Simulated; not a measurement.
# How well the gap of GaS/GaS (GaSe type multilayer) can be computed, part 2 of 2

The study climbs from cheap functionals to G0W0 on GaS/GaS (GaSe type multilayer) and then asks what each convergence step is worth.

Density functionals, hybrids, G0W0, plane waves, PAW. Known limits of the many-body steps: not at the basis limit; coarse mesh for a sheet; no spin-orbit coupling.

So far. Step 4 (HSE06): The gap stands +0.73 eV against PBE. Step 5 (G0W0, 6×6×1 mesh, 284 empty bands, screening to 38 eV …): The gap on the mesh goes from 2.11 eV to 2.98 eV, a correction of +0.87 eV. Between the two edge states, bare exchange in place of the xc potential would open the gap by 5.78 eV, and correlation takes back 4.91 eV. The start differs from the 2.08 eV found before because this mesh misses an edge.

## 6. G0W0, 6×6×1 mesh, 712 empty bands, screening to 70 eV, PAW set soft_1 files

Level of this step: G0W0 on PBE, plane waves, PAW; PAW set soft_1.

Bands and screening cutoff are moved together, since each hides the error of the other.

The input, input.yaml:

```yaml
crystal:
  lattice:
    - [3.592628867, 0.0, 0.0]
    - [-1.7963144335, 3.1113078652, 0.0]
    - [0.0, 0.0, 47.9]
  atoms:
    - { symbol: Ga, position: [0.3333333333, 0.6666666667, 0.444875124] }
    - { symbol: Ga, position: [0.3333333333, 0.6666666667, 0.393736938] }
    - { symbol: S, position: [0.6666666667, 0.3333333333, 0.467582251] }
    - { symbol: S, position: [0.6666666667, 0.3333333333, 0.3709468182] }
    - { symbol: Ga, position: [0.6666666667, 0.3333333333, 0.606263062] }
    - { symbol: Ga, position: [0.6666666667, 0.3333333333, 0.555124876] }
    - { symbol: S, position: [0.3333333333, 0.6666666667, 0.6290531818] }
    - { symbol: S, position: [0.3333333333, 0.6666666667, 0.532417749] }
  periodic: [true, true, false]
kpoints:
  mp_grid: { grid: [6, 6, 1] }
hamiltonian:
  xc: pbe
  pseudopotentials: { kind: paw, paw: { folder: soft_1 } }
scf:
  occupations: { method: fixed }
  convergence: { dr2_threshold: 1.0e-10 }
gw:
  n_empty_bands: 712
  ecut_chi: 70.0
  qp_bands: [v2, c2]
  qp_kpoints: band_edges
  screening: { model: contour_deformation }
```

On the command line:

```sh
$ dft run input.yaml --threads 3 --pin off --max-ram 92160MiB --backend cuda --events-out ev --progress --plain --runs-dir out --devices 1 --max-vram 13GiB
```

Numbers of over 12 decimals in the logs are rounded to 6 here.

The log of the run:

```text
GPUs: using 1 of 1 available (devices: 1).
[...]
GPU FFT provider: cuFFT
GPU libraries: cuBLAS 13.8.2, cuFFT 12.4.0, cuSOLVER 12.3.4
Crystal: 8 atoms, lattice volume = 535.415 Å³
Basis set: ecut = 420 eV, 10265 PW (Γ)
Bands: 46, of which v1, the nominal top of the filled ones, is band 38 counted from 1 (37 counted from 0)
Symmetry: 12 space group operations
[...]
k-points: 7 of 36
[...]
GPU buffer pool allocated for 202500 grid points (all kernels)
[...]
SCF iter   1: F=—  HF=-18746.400884 eV  |F-HF|=—  |Δ(HF+E_count)|=         —  Δρ=2.49e-2  dr2=3.77e0  ethr=3.10e-3  ⟨swp⟩=6.9  Hψ=1454  notcnv=0  defer=38
[...]
SCF iter  13: F=-18745.532082 eV  HF=-18745.532082 eV  |F-HF|=3.64e-11  |Δ(HF+E_count)|=  3.46e-10  Δρ=7.31e-8  dr2=5.39e-11  ethr=1.00e-12  ⟨swp⟩=20.4  Hψ=1910  notcnv=0
SCF 1 converged in 13 iterations: F = -18745.532082 eV  dr2 = 5.39e-11
[...]
G₀W₀ screening: q 1/7
[... further progress lines ...]
SCF converged after 13 iterations
Free energy (F): -18745.532082 eV
[...]
Internal energy: -18745.532082 eV  (E = F + TS)
E sigma→0 (E₀):  -18745.532082 eV
Fermi energy:    -5.975696 eV
[...]
--- Band table (eV; the first three rows and the last of 7) ---
  k-point 0: bands = [... 34 lower, -6.9813, -6.9813, -6.6793, -5.9757, -3.7800, -3.4101, -2.6731, -2.5627, ... 4 higher]
  k-point 1: bands = [... 34 lower, -7.3746, -7.3232, -6.4376, -6.0029, -2.7709, -2.6497, -2.4260, -2.2781, ... 4 higher]
  k-point 2: bands = [... 34 lower, -7.9604, -7.8935, -6.7342, -6.6839, -3.6348, -3.3630, -3.1514, -2.9552, ... 4 higher]
  k-point 6: bands = [... 34 lower, -7.9201, -7.9201, -7.5324, -7.5324, -3.6711, -3.4074, -2.3835, -2.3835, ... 4 higher]
  ° read free of the cell's end (the report's vacuum.weakly_bound_levels)
[...]
bands read: the sum over 750 bands ends inside a degenerate multiplet in 1 slot, whose members it reads at an even weight; the widest, k=6: bands 750 to 751 (counted from 1) at 1/2 each
[...]
valence top: of the k-points left out ik 5 came nearest to being solved in a further pass, in band 38 (counted from 1, as in the quasiparticle table): it holds the edge there only if its correction is more favourable than any solved in that band by at least 1.103 eV; those differ by 0.139 eV
    conduction bottom: of the k-points left out ik 5 came nearest to being solved in a further pass, in band 39 (counted from 1, as in the quasiparticle table): it holds the edge there only if its correction is more favourable than any solved in that band by at least 0.596 eV; those differ by 0.519 eV
[...]
0    37     -6.6793   -16.3316     1.7112   -13.9073  0.7579    -7.4016    -7.3924  root
     0    38     -5.9757   -16.8254     1.4909   -14.7570  0.7636    -6.5578    -6.5531  root
     0    39     -3.7800   -10.2725    -3.4882   -14.5124  0.7867    -3.0211    -3.0283  root
     0    40     -3.4101   -10.4510    -3.5671   -14.8318  0.7811    -2.5873    -2.5965  root
     1    37     -6.4376   -16.5751     1.6719   -14.2183  0.7608    -7.1301    -7.1225  root
     1    38     -6.0029   -17.1177     1.5829   -14.9332  0.7627    -6.6096    -6.6045  root
     1    39     -2.7709   -10.6177    -3.7177   -15.2038  0.7745    -1.8906    -1.9026  root
     1    40     -2.6497   -10.4177    -3.7705   -15.0703  0.7736    -1.7545    -1.7675  root
     2    37     -6.7342   -16.6506     1.6885   -14.2952  0.7596    -7.4085    -7.4011  root
     2    38     -6.6839   -16.7473     1.6796   -14.3998  0.7601    -7.3591    -7.3518  root
     2    39     -3.6348    -7.6107    -3.4559   -11.5265  0.7918    -3.1721    -3.1748  root
     2    40     -3.3630    -7.9485    -3.4945   -11.9548  0.7869    -2.8475    -2.8512  root
     3    37     -7.6074   -15.9461     1.8427   -13.3550  0.7534    -8.3678    -8.3556  root
     3    38     -7.3457   -16.1116     1.7351   -13.6616  0.7584    -8.0706    -8.0607  root
     3    39     -3.8677    -8.2063    -3.3006   -11.9198  0.7895    -3.4526    -3.4548  root
     3    40     -3.7100    -8.9283    -3.4432   -13.0119  0.7885    -3.0644    -3.0696  root
     4    37     -6.4656   -16.8362     1.6616   -14.5131  0.7611    -7.1339    -7.1270  root
     4    38     -6.3732   -17.0553     1.6740   -14.7444  0.7607    -7.0163    -7.0100  root
     4    39     -2.5796    -8.1099    -3.6373   -12.2988  0.7801    -2.0230    -2.0281  root
     4    40     -2.4581    -8.4551    -3.6788   -12.7294  0.7767    -1.8563    -1.8626  root
     6    37     -7.5324   -16.4076     1.8297   -13.8615  0.7581    -8.2583    -8.2488  root
     6    38     -7.5324   -16.4076     1.8297   -13.8615  0.7581    -8.2583    -8.2488  root
     6    39     -3.6711    -7.1624    -3.2940   -10.8055  0.7902    -3.3204    -3.3220  root
     6    40     -3.4074    -7.5334    -3.3528   -11.2721  0.7858    -3.0195    -3.0216  root
```

The job ended after 55 s (1 × NVIDIA H100 80GB HBM3 (shared by 6 runs) with 3 threads of AMD EPYC 7R13 (Zen 3), shared host; peak memory 3 GiB; 89 s of CPU time).

Numbers from this step:

```
bands summed                                 : 750
plane waves in the screening matrix          : 755
q-points in the mesh                         : 36
G0W0 gap on the mesh                         : 3.098 eV
k of the valence top                         : 0, 0, 0
k of the conduction bottom                   : 0, -0.5, 0
starting gap on the mesh                     : 2.108 eV
Z at the valence top                         : 0.7636
Z at the conduction bottom                   : 0.7895
least direct G0W0 gap on the computed points : 3.525 eV
```

Against the run with 6×6×1 mesh, 284 empty bands, screening to 38 eV, PAW set soft_1 files, the gap moves by +0.12 eV.

Limits: finite bands, cutoff and mesh; coarse mesh for a sheet; no spin-orbit coupling. v1 is the top filled band, c1 the lowest empty one. The levels before and after the correction (eV, zero at the valence-band top of each column):

|  | conduction bottom | valence top |
| --- | --- | --- |
| Kohn-Sham | 2.11 | 0.00 |
| G0W0 | 3.10 | 0.00 |

|  | level | occupation | energy (eV) |
| --- | --- | --- | --- |
| Kohn-Sham | Γ v2 | 2 | -0.704 |
| Kohn-Sham | Γ v1 | 2 | 0.000 |
| Kohn-Sham | Γ c1 | 0 | 2.196 |
| Kohn-Sham | Γ c2 | 0 | 2.566 |
| Kohn-Sham | (0 -0.5 0) v2 | 2 | -1.632 |
| Kohn-Sham | (0 -0.5 0) v1 | 2 | -1.370 |
| Kohn-Sham | (0 -0.5 0) c1 | 0 | 2.108 |
| Kohn-Sham | (0 -0.5 0) c2 | 0 | 2.266 |
| G0W0 | Γ v2 | 2 | -0.839 |
| G0W0 | Γ v1 | 2 | 0.000 |
| G0W0 | Γ c1 | 0 | 3.525 |
| G0W0 | Γ c2 | 0 | 3.957 |
| G0W0 | (0 -0.5 0) v2 | 2 | -1.802 |
| G0W0 | (0 -0.5 0) v1 | 2 | -1.508 |
| G0W0 | (0 -0.5 0) c1 | 0 | 3.098 |
| G0W0 | (0 -0.5 0) c2 | 0 | 3.484 |

The parts of the quasiparticle energy at the two band edges (eV; QP = start + Σx + Σc − Vxc):

| run | edge | start | Σx | Σc | Vxc | Z | QP |
| --- | --- | --- | --- | --- | --- | --- | --- |
| 322 bands | valence top | -5.98 | -16.83 | 1.77 | -14.76 | 0.77 | -6.27 |
| 322 bands | conduction bottom | -3.87 | -8.21 | -3.14 | -11.92 | 0.79 | -3.29 |
| 750 bands | valence top | -5.98 | -16.83 | 1.49 | -14.76 | 0.76 | -6.55 |
| 750 bands | conduction bottom | -3.87 | -8.21 | -3.30 | -11.92 | 0.79 | -3.45 |

## 7. The ladder

Times are wall times on 1 × NVIDIA H100 80GB HBM3 (shared by 6 runs) with 3 threads of AMD EPYC 7R13 (Zen 3), shared host, good to a factor of about two. G0W0 rows are gaps on the mesh, lowered by the amount that the mesh misses the start's edges, a rough step that assumes the same correction there.

| level | gap (eV) | least direct gap (eV) | time |
| --- | --- | --- | --- |
| PBE | 2.08 | 2.20 | 6.8 s |
| PBE+SOC | 2.08 | 2.19 | 14 s |
| HSE06 | 2.81 | 3.19 | 45 s |
| G0W0@PBE (284 empty bands) | 2.95 | - | 29 s |
| G0W0@PBE (712 empty bands) | 3.07 | - | 55 s |

## 8. Adding up the best estimate

| term | eV | running total (eV) |
| --- | --- | --- |
| G0W0 on the mesh, top rung | 3.098 | 3.098 |
| to the limit, by a line in one over the bands through the two top rungs | +0.092 | 3.190 |
| band edges off the mesh | −0.029 | 3.161 |
| spin-orbit change, from PBE | −0.001 | 3.160 |

## 9. Summary of results

```json
{
 "PBE gap": "2.08 eV, indirect",
 "HSE06": "2.81 eV",
 "G0W0, top rung on the mesh": "3.10 eV",
 "best estimate, G0W0@PBE with spin-orbit change": "3.16 eV",
 "GW settings of the top rung": "6×6×1 mesh, 712 empty bands, screening to 70 eV, PAW set soft_1 files",
 "known limits": "one-shot GW, static lattice; one k mesh, untested; coarse mesh for a sheet"
}
```

In words: The best estimate for G0W0@PBE is 3.16 eV, indirect by PBE+SOC, against 2.08 eV at the start (both with spin-orbit coupling). The limit rests on the two highest rungs, unchecked by another pair. Among the functionals HSE06 comes nearest: −0.36 eV from the estimate. All runs took 2.5 min, 56 % of it in G0W0. The mesh in the plane is coarse for a sheet; gap and any exciton binding can still move on denser ones.

[Paths, hosts, dates, memory and timing lines, banners, echoed tables and standing remarks are left out of the program output.]

[Logs are printed without paths, hosts, clocks, repeated set-up lines and the standing remarks that a program may print on its own settings, such as how far it seeks lower states.]

[Runs of the session that timed out or met a known fault of the program may be left out.]

[Cells called generated may have been cut or substituted from an entry of the Crystallography Open Database or the Materials Project.]

[Hosts, paths, dates, database ids (printed as entryN), source tags and the programs' standing remarks are cut or masked in the printed files.]
